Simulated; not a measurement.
## Rh(111) + 3 layers Zn(0001) / 4.0 Å vacuum / Rh(111) under bias

Aim: the current through Rh(111) + 3 layers Zn(0001) / 4.0 Å vacuum / Rh(111) against voltage, with the density solved under bias.

Calculated with an electronic-structure code; plane-wave DFT, PBE, PAW files; density and current solved under bias between two reservoirs (Landauer), atoms on ideal sites; PAW set soft_1.

## Step 1: The structure

The cell holds 27 atoms: 24 Rh and 3 Zn. Its edges and angles: a = 2.689 Å, b = 2.689 Å, c = 73.475 Å, α = 90.0°, β = 90.0°, γ = 120.0°. It derives from Rh and Zn. Regions: left lead, 15 atoms (12 Rh and 3 Zn); right lead, 12 atoms (12 Rh). Vacuum lies along c.

## Step 2: The bias sweep

The density is solved on a 8×8 mesh with one point along the slab's normal, since vacuum closes the cell; the transmission takes a finer 18×18 mesh, because tunnelling weighs small parts of the zone. The current is taken at 300 K, and the energy step of 0.036 eV resolves that Fermi function; the density is filled with the wider smearing of 0.1 eV, which the coarser mesh needs. The outer part of each lead acts as a reservoir. Both signs of the bias are run because the two electrodes differ.

The input, input.yaml:

```yaml
crystal:
  lattice:
    - [2.6891977995, 0.0, 0.0]
    - [-1.3445988998, 2.3289136102, 0.0]
    - [0.0, 0.0, 73.4754045736]
  atoms:
    - { symbol: Rh, position: [0.0, 0.0, 0.0952699756] }
    - { symbol: Rh, position: [0.3333333333, 0.6666666667, 0.1251537281] }
    - { symbol: Rh, position: [0.6666666667, 0.3333333333, 0.1550374807] }
    - { symbol: Rh, position: [0.0, 0.0, 0.1849212332] }
    - { symbol: Rh, position: [0.3333333333, 0.6666666667, 0.2148049858] }
    - { symbol: Rh, position: [0.6666666667, 0.3333333333, 0.2446887383] }
    - { symbol: Rh, position: [0.0, 0.0, 0.2745724909] }
    - { symbol: Rh, position: [0.3333333333, 0.6666666667, 0.3044562434] }
    - { symbol: Rh, position: [0.6666666667, 0.3333333333, 0.334339996] }
    - { symbol: Rh, position: [0.0, 0.0, 0.3642237485] }
    - { symbol: Rh, position: [0.3333333333, 0.6666666667, 0.3941075011] }
    - { symbol: Rh, position: [0.6666666667, 0.3333333333, 0.4239912536] }
    - { symbol: Zn, position: [0.3333333333, 0.6666666667, 0.455460256] }
    - { symbol: Zn, position: [0.6666666667, 0.3333333333, 0.4885145082] }
    - { symbol: Zn, position: [0.3333333333, 0.6666666667, 0.5215687603] }
    - { symbol: Rh, position: [0.3333333333, 0.6666666667, 0.5760087464] }
    - { symbol: Rh, position: [0.6666666667, 0.3333333333, 0.6058924989] }
    - { symbol: Rh, position: [0.0, 0.0, 0.6357762515] }
    - { symbol: Rh, position: [0.3333333333, 0.6666666667, 0.665660004] }
    - { symbol: Rh, position: [0.6666666667, 0.3333333333, 0.6955437566] }
    - { symbol: Rh, position: [0.0, 0.0, 0.7254275091] }
    - { symbol: Rh, position: [0.3333333333, 0.6666666667, 0.7553112617] }
    - { symbol: Rh, position: [0.6666666667, 0.3333333333, 0.7851950142] }
    - { symbol: Rh, position: [0.0, 0.0, 0.8150787668] }
    - { symbol: Rh, position: [0.3333333333, 0.6666666667, 0.8449625193] }
    - { symbol: Rh, position: [0.6666666667, 0.3333333333, 0.8748462719] }
    - { symbol: Rh, position: [0.0, 0.0, 0.9047300244] }
kpoints:
  mp_grid: { grid: [8, 8, 1] }
hamiltonian:
  xc: pbe
  pseudopotentials: { kind: paw, paw: { folder: soft_1 } }
scf:
  occupations: { method: fermi_dirac, width: 0.1 }
  max_iter: 80
output:
  current_voltage:
    leads: [[5, 6], [20, 21]]
    bias: [0.5, -0.5, 1.0, -1.0]
    kmesh: [18, 18]
    de: 0.036
    electrode_ends: [14, 15]
  write_potential: true
  write_density: true
  volumetric_format: npy
  elf: true
```

Command:

```sh
dft run input.yaml --threads 4 --pin off --max-ram 15360MiB --backend cpu --events-out ev --progress --plain --runs-dir out
```

Numbers of over 12 decimals in the logs are rounded to 6 here.

Log:

```text
Engine: dft, aarch64-unknown-linux-gnu
Pseudopotentials: kind: paw
Pseudopotential: Rh, paw, valence charge 17, recommended cutoff 420 eV (normal), soft_1/Rh.paw
Pseudopotential: Zn, paw, valence charge 12, recommended cutoff 420 eV (normal), soft_1/Zn.paw
Functional definition: PBE
  parameter kappa = 0.804
  parameter beta = 0.066725
  exchange = pbe_x(kappa = kappa, mu = beta*pi^2/3)
  correlation = pbe_c(beta = beta)
Crystal: 27 atoms, lattice volume = 460.170 Å³
Basis set: ecut = 420 eV, 9143 PW (Γ)
Bands: 267, of which v1, the nominal top of the filled ones, is band 222 counted from 1 (221 counted from 0)
Symmetry: 6 space group operations
Space group: P3m1 (ITA 156), of the structure as read, at distance tolerance 7.7e-5 Å
k-points: 10 of 64 (time reversal used)
Non-local potential: Rh, projectors of the file, l = 0: 3, l = 1: 2, l = 2: 2, l = 3: 1
Non-local potential: Zn, projectors of the file, l = 0: 2, l = 1: 2, l = 2: 3, l = 3: 1
PAW form: soft (Blöchl's): semilocal exchange-correlation on the pseudo side does not see the compensation charge
PAW one-centre angular grid: Rh, 590 points (default); XC on 64 Gauss nodes
PAW one-centre angular grid: Zn, 590 points (default); XC on 64 Gauss nodes
Initial wavefunctions: pseudopotential atomic-orbital guess
Functional: x = pbe(κ = 0.804, μ = 0.219515), c = pbe(β = 0.066725)
SCF iter   1: F=—  HF=-163637.506425 eV  |F-HF|=—  |Δ(HF+E_count)|=         —  Δρ=8.98e-2  dr2=1.74e2  ethr=3.10e-3  ⟨swp⟩=6.6  Hψ=9980  notcnv=0  defer=72
preconditioner: auto → LDOS  [metal: Δε(μ)=0.017 eV  Ē_g=6.614 eV  σ=0.100 eV  W_gap=0.04  n_scr=104 (ndim 8)  ℏωp=27.5 eV  f_vac=0.166  D(μ)=36.91/eV (n_scr^D=466)  β→1.0]
SCF iter   2: F=—  HF=-163641.550056 eV  |F-HF|=—  |Δ(HF+E_count)|=    4.04e0  Δρ=1.11e-1  dr2=6.23e1  ethr=3.10e-3  ⟨swp⟩=3.1  Hψ=6710  notcnv=0  defer=123
SCF iter   3: F=—  HF=-163625.691336 eV  |F-HF|=—  |Δ(HF+E_count)|=    1.59e1  Δρ=1.29e-2  dr2=1.58e0  ethr=3.10e-3  ⟨swp⟩=2.1  Hψ=5478  notcnv=0  defer=140
SCF iter   4: F=—  HF=-163625.515412 eV  |F-HF|=—  |Δ(HF+E_count)|=   1.76e-1  Δρ=5.93e-3  dr2=3.49e-1  ethr=3.55e-4  ⟨swp⟩=2.6  Hψ=4679  notcnv=0  defer=124
SCF iter   5: F=—  HF=-163625.491552 eV  |F-HF|=—  |Δ(HF+E_count)|=   2.39e-2  Δρ=1.63e-3  dr2=4.46e-2  ethr=7.86e-5  ⟨swp⟩=2.0  Hψ=3817  notcnv=0  defer=124
SCF iter   6: F=—  HF=-163625.495189 eV  |F-HF|=—  |Δ(HF+E_count)|=   3.64e-3  Δρ=1.11e-3  dr2=5.56e-3  ethr=1.00e-5  ⟨swp⟩=2.5  Hψ=4080  notcnv=0  defer=124
SCF iter   7: F=—  HF=-163625.494081 eV  |F-HF|=—  |Δ(HF+E_count)|=   1.11e-3  Δρ=1.42e-4  dr2=1.23e-3  ethr=1.25e-6  ⟨swp⟩=2.8  Hψ=3904  notcnv=0  defer=124
SCF iter   8: F=—  HF=-163625.494098 eV  |F-HF|=—  |Δ(HF+E_count)|=   1.64e-5  Δρ=6.18e-5  dr2=1.50e-4  ethr=2.78e-7  ⟨swp⟩=1.9  Hψ=3181  notcnv=0  defer=124
SCF iter   9: F=—  HF=-163625.494094 eV  |F-HF|=—  |Δ(HF+E_count)|=   3.87e-6  Δρ=2.14e-5  dr2=6.47e-6  ethr=3.37e-8  ⟨swp⟩=2.0  Hψ=3463  notcnv=0  defer=124
SCF iter  10: F=—  HF=-163625.493850 eV  |F-HF|=—  |Δ(HF+E_count)|=   2.43e-4  Δρ=8.78e-6  dr2=9.87e-7  ethr=1.46e-9  ⟨swp⟩=2.0  Hψ=3910  notcnv=0  defer=124
SCF iter  11: F=—  HF=-163625.493851 eV  |F-HF|=—  |Δ(HF+E_count)|=   2.03e-7  Δρ=4.67e-6  dr2=1.34e-7  ethr=2.22e-10  ⟨swp⟩=2.6  Hψ=3924  notcnv=0  defer=124
SCF iter  12: F=-163625.493851 eV  HF=-163625.493851 eV  |F-HF|=2.42e-8  |Δ(HF+E_count)|=   5.06e-9  Δρ=1.95e-6  dr2=3.02e-8  ethr=2.25e-11  ⟨swp⟩=14.7  Hψ=8685  notcnv=0
SCF 1 converged in 12 iterations: F = -163625.493851 eV  dr2 = 3.02e-8
  greatest PAW one-centre occupation: 1.000 electrons in one spin orbital (limit 2), on the Rh atom at site 2 (counted from 0), in its partial waves of l = 0
bias +0 V, iteration  1: dr2 4.94e-2 eV, mean Fermi level 16.2182 eV
bias +0 V, iteration  2: dr2 2.81e-3 eV, mean Fermi level 16.2204 eV
bias +0 V, iteration  3: dr2 8.46e-4 eV, mean Fermi level 16.2186 eV
bias +0 V, iteration  4: dr2 4.37e-5 eV, mean Fermi level 16.2197 eV
bias +0 V, iteration  5: dr2 7.95e-6 eV, mean Fermi level 16.2202 eV
bias +0 V, iteration  6: dr2 1.19e-6 eV, mean Fermi level 16.2203 eV
bias +0 V, iteration  7: dr2 1.49e-7 eV, mean Fermi level 16.2203 eV
bias +0 V, iteration  8: dr2 1.48e-8 eV, mean Fermi level 16.2203 eV
bias +0.5 V, iteration  1: dr2 2.79e3 eV, mean Fermi level 16.2082 eV
bias +0.5 V, iteration  2: dr2 7.27e2 eV, mean Fermi level 16.2174 eV
bias +0.5 V, iteration  3: dr2 4.62e-2 eV, mean Fermi level 16.1978 eV
bias +0.5 V, iteration  4: dr2 1.65e-1 eV, mean Fermi level 16.2026 eV
bias +0.5 V, iteration  5: dr2 8.39e-4 eV, mean Fermi level 16.2040 eV
bias +0.5 V, iteration  6: dr2 1.39e-4 eV, mean Fermi level 16.2041 eV
bias +0.5 V, iteration  7: dr2 6.16e-5 eV, mean Fermi level 16.2041 eV
bias +0.5 V, iteration  8: dr2 1.31e-5 eV, mean Fermi level 16.2041 eV
bias +0.5 V, iteration  9: dr2 2.71e-6 eV, mean Fermi level 16.2041 eV
bias +0.5 V, iteration 10: dr2 5.05e-7 eV, mean Fermi level 16.2041 eV
bias +0.5 V, iteration 11: dr2 1.97e-8 eV, mean Fermi level 16.2041 eV
bias -0.5 V, iteration  1: dr2 5.34e-2 eV, mean Fermi level 16.2359 eV
bias -0.5 V, iteration  2: dr2 2.64e-3 eV, mean Fermi level 16.2392 eV
bias -0.5 V, iteration  3: dr2 1.36e-4 eV, mean Fermi level 16.2394 eV
bias -0.5 V, iteration  4: dr2 1.39e-5 eV, mean Fermi level 16.2393 eV
bias -0.5 V, iteration  5: dr2 2.67e-6 eV, mean Fermi level 16.2394 eV
bias -0.5 V, iteration  6: dr2 6.50e-7 eV, mean Fermi level 16.2394 eV
bias -0.5 V, iteration  7: dr2 1.00e-7 eV, mean Fermi level 16.2394 eV
bias -0.5 V, iteration  8: dr2 1.26e-8 eV, mean Fermi level 16.2394 eV
bias +1 V, iteration  1: dr2 2.85e-1 eV, mean Fermi level 16.1839 eV
bias +1 V, iteration  2: dr2 9.22e-2 eV, mean Fermi level 16.1839 eV
bias +1 V, iteration  3: dr2 8.61e-3 eV, mean Fermi level 16.1865 eV
bias +1 V, iteration  4: dr2 7.43e-4 eV, mean Fermi level 16.1864 eV
bias +1 V, iteration  5: dr2 9.31e-4 eV, mean Fermi level 16.1846 eV
bias +1 V, iteration  6: dr2 1.32e-4 eV, mean Fermi level 16.1857 eV
bias +1 V, iteration  7: dr2 6.78e-6 eV, mean Fermi level 16.1859 eV
bias +1 V, iteration  8: dr2 3.80e-6 eV, mean Fermi level 16.1859 eV
bias +1 V, iteration  9: dr2 1.47e-6 eV, mean Fermi level 16.1859 eV
bias +1 V, iteration 10: dr2 7.69e-8 eV, mean Fermi level 16.1859 eV
bias -1 V, iteration  1: dr2 3.33e-1 eV, mean Fermi level 16.2562 eV
bias -1 V, iteration  2: dr2 3.68e-2 eV, mean Fermi level 16.2595 eV
bias -1 V, iteration  3: dr2 4.23e-3 eV, mean Fermi level 16.2584 eV
bias -1 V, iteration  4: dr2 6.77e-5 eV, mean Fermi level 16.2584 eV
bias -1 V, iteration  5: dr2 2.05e-4 eV, mean Fermi level 16.2576 eV
bias -1 V, iteration  6: dr2 2.42e-5 eV, mean Fermi level 16.2579 eV
bias -1 V, iteration  7: dr2 5.98e-7 eV, mean Fermi level 16.2579 eV
bias -1 V, iteration  8: dr2 2.45e-7 eV, mean Fermi level 16.2579 eV
bias -1 V, iteration  9: dr2 3.65e-8 eV, mean Fermi level 16.2579 eV
transmission: 194 of 1924 steps passed
transmission: 386 of 1924 steps passed
[...]
transmission: 1924 of 1924 steps passed
WARN: The output density's exchange-correlation potential varies sharply where the density is thin. Do not read a vacuum level from v_tot or v_xc, or from such a field of the output density. On a cell that repeats whose density bears no net charge and no dipole along the vacuum's axis use v_es (v_loc + v_h of the components); under efield.dipole_correction with no amplitude use v_es + v_field, which holds any externa [...]
SCF converged after 12 iterations
Free energy (F): -163625.493851 eV
Harris-Foulkes:  -163625.493851 eV  (|F-HF|=2.42e-8)
Internal energy: -163624.198378 eV  (E = F + TS)
E sigma→0 (E₀):  -163624.846114 eV
Entropy (-TS):   -1.295473 eV (-47.980 meV/atom)
Fermi energy:    16.216931 eV
--- Per-component energies (eV) ---
  E_band       = -4193.896022
  E_kinetic    = 13336.151593
  E_local      = -720646.217921  (includes V_loc(G=0)·N_el)
  E_nonlocal   = 9612.965688
  E_hartree    = 353960.244511
  E_xc         = -5076.841828
  E_vxc        = -6228.474936  (∫ρ·V_xc dr)
  E_paw        = -92169.449487  (= ΣΔE_a)
  E_vpaw       = -8188.815583  (= ΣTr[D̂ρ^β])
  E_aug_tail   = 0.001120  (compensation charges beyond the density's cutoff)
  E_ewald      = 277358.947949
  E_smearing   = -1.295473  (= −TS)
  E_closure    = -0.000000  (closes the sum)
  Σ components = -163625.493851   (vs F -163625.493851, Δ=0.00e0)
--- Band table (eV; the first three rows and the last of 10) ---
  k-point 0: bands = [... 218 lower, 15.1975, 15.1977, 15.1977, 15.2500, 15.2500, 15.2713, 15.2713, 15.4124, ... 41 higher]
  k-point 1: bands = [... 218 lower, 14.9991, 15.0362, 15.0553, 15.1210, 15.1492, 15.2328, 15.2356, 15.2520, ... 41 higher]
  k-point 2: bands = [... 218 lower, 15.1881, 15.2452, 15.2471, 15.3235, 15.3386, 15.3802, 15.4658, 15.5074, ... 41 higher]
  k-point 9: bands = [... 218 lower, 16.3663, 16.4017, 16.4178, 16.5170, 16.5376, 16.5424, 16.5553, 16.6456, ... 41 higher]
--- Current–voltage curve ---
  leads      : [5, 6] from 7.00 to 31.15 and [20, 21] from 42.32 to 66.48 Å, reservoirs outside 22.37 and 51.11
  electrodes : end at 38.32 and 42.32 Å
  density    : 284 bands, filled at a thermal energy of 1.000e-1 eV; current at 300 K
  bias (V)   current (A)   every other point   every other energy   edges, levels   drop (V)   electrons moved   misfit (meV)   iterations
        +0      0.0000e0            0.0000e0             0.0000e0        0.0000e0     +0.000            0.00e0           27.5   8
      +0.5     7.1461e-6           7.5901e-6            7.1644e-6       3.7117e-8     +0.470           8.10e-3           29.6   11
      -0.5    -8.1490e-6          -8.2860e-6           -8.1395e-6       2.2174e-8     -0.471          -8.32e-3           26.5   8
        +1     1.3287e-5           1.3112e-5            1.3284e-5       8.5417e-9     +0.940           1.58e-2           29.7   10
        -1    -1.5290e-5          -1.6532e-5           -1.5351e-5       4.7426e-8     -0.939          -1.57e-2           26.1   9
  At 0 V the conductance is 1.6629e-5 S, 2.6552e14 S/m².
```

The job ended after 15 min (4 threads of Arm Neoverse V2, shared host; peak memory 3.6 GiB).

The column dr2 measures how far the density is from self-consistency, as an energy; F and HF (Harris–Foulkes) agree once it is small.

Numbers from this step:

```
free energy                               : -163625.4939 eV
energy at zero smearing                   : -163624.8461 eV
Fermi energy                              : 16.22 eV
conductance at 0 V                        : 2.66e14 S/m²
conductance at 0 V per cell               : 0.2146 G₀
current at 0.5 V                          : 7.15e-6 A
voltage drop at 0.5 V                     : 0.4695 V
current at -0.5 V                         : -8.15e-6 A
voltage drop at -0.5 V                    : -0.4710 V
current at 1 V                            : 1.33e-5 A
voltage drop at 1 V                       : 0.9397 V
current at -1 V                           : -1.53e-5 A
voltage drop at -1 V                      : -0.9388 V
cell area                                 : 6.263 Å²
I/V at the lowest positive bias, per cell : 0.1845 G₀
```

Cell area 6.263 Å². Table of current through one cell, I by bias:

| bias (V) | current through one cell, I (μA) |
| --- | --- |
| -1.000 | -15.3 |
| -0.500 | -8.15 |
| 0.000 | 0 |
| 0.500 | 7.15 |
| 1.000 | 13.3 |

Curves for up to five of the biases; the window between the two Fermi levels is ±V/2. Transmission per spin, zone mean against energy, zero at the mean Fermi level; read off at these points:

| energy (eV) | 0 V | 0.5 V | -0.5 V | 1 V | -1 V |
| --- | --- | --- | --- | --- | --- |
| -0.792 | - | - | - | 0.227 | 0.174 |
| -0.684 | - | - | - | 0.213 | 0.186 |
| -0.576 | - | - | - | 0.238 | 0.171 |
| -0.468 | - | 0.190 | 0.204 | 0.229 | 0.208 |
| -0.324 | - | 0.216 | 0.174 | 0.204 | 0.187 |
| -0.252 | 0.206 | 0.201 | 0.205 | 0.195 | 0.212 |
| -0.216 | 0.202 | 0.171 | 0.234 | 0.199 | 0.198 |
| -0.144 | 0.216 | 0.182 | 0.229 | 0.173 | 0.185 |
| -0.108 | 0.213 | 0.179 | 0.225 | 0.212 | 0.183 |
| 0.000 | 0.225 | 0.191 | 0.210 | 0.153 | 0.204 |
| 0.036 | 0.225 | 0.186 | 0.197 | 0.143 | 0.207 |
| 0.108 | 0.206 | 0.188 | 0.202 | 0.145 | 0.243 |
| 0.180 | 0.204 | 0.162 | 0.203 | 0.142 | 0.221 |
| 0.216 | 0.201 | 0.168 | 0.194 | 0.151 | 0.199 |
| 0.324 | - | 0.157 | 0.229 | 0.136 | 0.177 |
| 0.468 | - | 0.149 | 0.187 | 0.161 | 0.190 |
| 0.576 | - | - | - | 0.142 | 0.188 |
| 0.684 | - | - | - | 0.162 | 0.193 |
| 0.792 | - | - | - | 0.167 | 0.197 |

Open channels of the leads at 0 V, zone mean against energy, zero at the Fermi level:

| energy (eV) | channels left | channels right |
| --- | --- | --- |
| -0.288 | 1.74 | 1.74 |
| -0.252 | 1.69 | 1.69 |
| -0.216 | 1.69 | 1.69 |
| -0.180 | 1.63 | 1.63 |
| -0.144 | 1.63 | 1.63 |
| -0.108 | 1.69 | 1.65 |
| -0.072 | 1.65 | 1.65 |
| -0.036 | 1.74 | 1.74 |
| 0.000 | 1.78 | 1.78 |
| 0.036 | 1.78 | 1.78 |
| 0.072 | 1.83 | 1.83 |
| 0.108 | 1.91 | 1.91 |
| 0.144 | 1.96 | 1.96 |
| 0.180 | 1.89 | 1.89 |
| 0.216 | 1.96 | 1.96 |
| 0.252 | 1.93 | 1.93 |
| 0.288 | 1.98 | 1.98 |

Table of Hartree potential energy less that at 0 V, planar mean by z:

| z (Å) | 0.5 V (eV) | -0.5 V (eV) | 1 V (eV) | -1 V (eV) |
| --- | --- | --- | --- | --- |
| 0 | -0.0199 | 0.0167 | -0.0359 | 0.0365 |
| 5 | 0.210 | -0.208 | 0.420 | -0.416 |
| 10 | 0.233 | -0.230 | 0.464 | -0.460 |
| 15 | 0.225 | -0.223 | 0.450 | -0.447 |
| 20 | 0.226 | -0.223 | 0.447 | -0.445 |
| 25 | 0.220 | -0.217 | 0.434 | -0.436 |
| 30 | 0.209 | -0.207 | 0.404 | -0.413 |
| 35 | 0.157 | -0.191 | 0.345 | -0.376 |
| 40 | 0.00260 | 3.4e-4 | 0.0259 | 0.0269 |
| 45 | -0.252 | 0.257 | -0.507 | 0.508 |
| 50 | -0.245 | 0.250 | -0.495 | 0.495 |
| 55 | -0.255 | 0.258 | -0.513 | 0.514 |
| 60 | -0.265 | 0.267 | -0.532 | 0.534 |
| 65 | -0.266 | 0.269 | -0.534 | 0.537 |
| 70 | -0.182 | 0.180 | -0.359 | 0.361 |

ELF in the ca plane at fractional y = 0.667, with atoms of Rh and Zn within 0.2 Å of it. It is the smooth field of the valence electrons, not physical close to the nuclei.

Ten even steps from '0' (0.00) to '9' (0.74), each cell a mean:
```
55433345533333333345432333333322222333334431
55433345533333332345432333333322222333334431
44333334333345433334433322223332223322222321
33322223333478743333333210012343333322001221
33322233333699963333333200002345554321000221
33322233333699962333333200002345554321000221
33222233333578753333333210012343334322001221
34323334333345433334333222223332223322222221
```
Columns run along c (16.0 Å, from fractional 0.33 to 0.55 of the cell), rows up along a (2.7 Å). Atoms in or near the plane, at fractional coordinates: Rh at (0.39, 0.33), Zn at (0.46, 0.33), Zn at (0.52, 0.33).

Valence density in the ca plane at fractional y = 0.667, with atoms of Rh and Zn within 0.2 Å of it. It is the smooth field of the valence electrons, not physical close to the nuclei.

Values in e/Å³, 5 rows by 16 columns, each cell a mean:
```
 2  0  2  1  0  0  1  1  0  0  0  1  0  0  0  0
 1  0  1  0  1  1  1  1  0  1  0  0  0  0  1  0
 0  0  0  0  6  4  0  0  1  9  0  0  0  1  8  0
 0  0  0  0  7  5  0  0  1 15  0  0  0  2 14  0
 1  0  1  0  2  1  0  1  0  1  0  0  0  0  1  0
```
Columns run along c (16.0 Å, from fractional 0.33 to 0.55 of the cell), rows up along a (2.7 Å). Atoms in or near the plane, at fractional coordinates: Rh at (0.39, 0.33), Zn at (0.46, 0.33), Zn at (0.52, 0.33).

Electrostatic potential energy in the ca plane at fractional y = 0.667, with atoms of Rh and Zn within 0.2 Å of it. With pseudopotentials it is smooth inside the atoms' cores, unlike the true potential.

Ten even steps from '0' (-53 eV) to '9' (19 eV), each cell a mean:
```
65689865689999999865689999999997679999999999
65689865689999999865689999999997679999999999
76799977899876789976799987789998789999778999
98999999999621269998999853369999999997325899
99999999998400048999999720038999999984002699
99999999998400048999999720038999999984002699
99999998999621269999999852258999999996324899
87899977899865689987899986689998889998767999
```
Columns run along c (16.0 Å, from fractional 0.33 to 0.55 of the cell; values clipped at the 3rd and 97th percentile), rows up along a (2.7 Å). Atoms in or near the plane, at fractional coordinates: Rh at (0.39, 0.33), Zn at (0.46, 0.33), Zn at (0.52, 0.33).

The biased cycles converged, and the potential of a lead differs from one period to the next by at most 30 meV, within some hundredths of an eV as wanted.

By hand: at 1 V the transmission averages 0.172 per spin between −V/2 and V/2, so I ≈ G0 T V = 7.748×10⁻⁵ S × 0.172 × 1 V = 1.3e-5 A, against 1.3e-5 A from the program's sum.

## Step 3: Differences of the sweep

This step: plane-wave DFT, PBE, PAW files; density and current solved under bias between two reservoirs (Landauer), differences of the sweep; PAW set soft_1.

Table of dI/dV by differences by bias:

| bias (V) | dI/dV by differences (G0 a cell) |
| --- | --- |
| -0.750 | 0.184 |
| -0.250 | 0.210 |
| 0.250 | 0.184 |
| 0.750 | 0.159 |

Rectification, by row:

| \|V\| (V) | I(+V) / \|I(-V)\| |
| --- | --- |
| 0.5 | 0.8769 |
| 1 | 0.869 |

## Step 4: Results

```
conductance at 0 V        : 2.7e14 S/m²
current density at -1 V   : -2.44e14 A/m²
current density at -0.5 V : -1.30e14 A/m²
current density at 0.5 V  : 1.14e14 A/m²
current density at 1 V    : 2.12e14 A/m²
voltage drop at 1 V       : 0.940 V
```

In words: The junction passes 2.1e14 A/m² at 1 V and has a conductance of 2.7e14 S/m² at 0 V. With 0.21 G0 per surface cell the junction lies between tunnelling and contact. 94.0 % of the bias falls between the cuts in the two leads at 1 V, the rest at the reservoirs. From 0.5 to 1 V in size, I/V changes by a factor of 0.93 on the positive branch (near linear) and 0.94 on the negative one (near linear). At ±1 V the current is 1.2 times larger when the upper lead has the higher Fermi level, and the half mesh gives the same sense (1.3). On every other k-point the current differs by up to 8.1 % (at -1 V), a sign, though no proof, that the mesh serves. Zn(0001) is stretched by 0.92 % in plane to fit Rh(111), at its own atomic volume.

[Logs are printed without paths, hosts, clocks, repeated set-up lines and the standing remarks that a program may print on its own settings, such as how far it seeks lower states.]

[Hosts, paths, dates, database ids (printed as entryN), source tags and the programs' standing remarks are cut or masked in the printed files.]
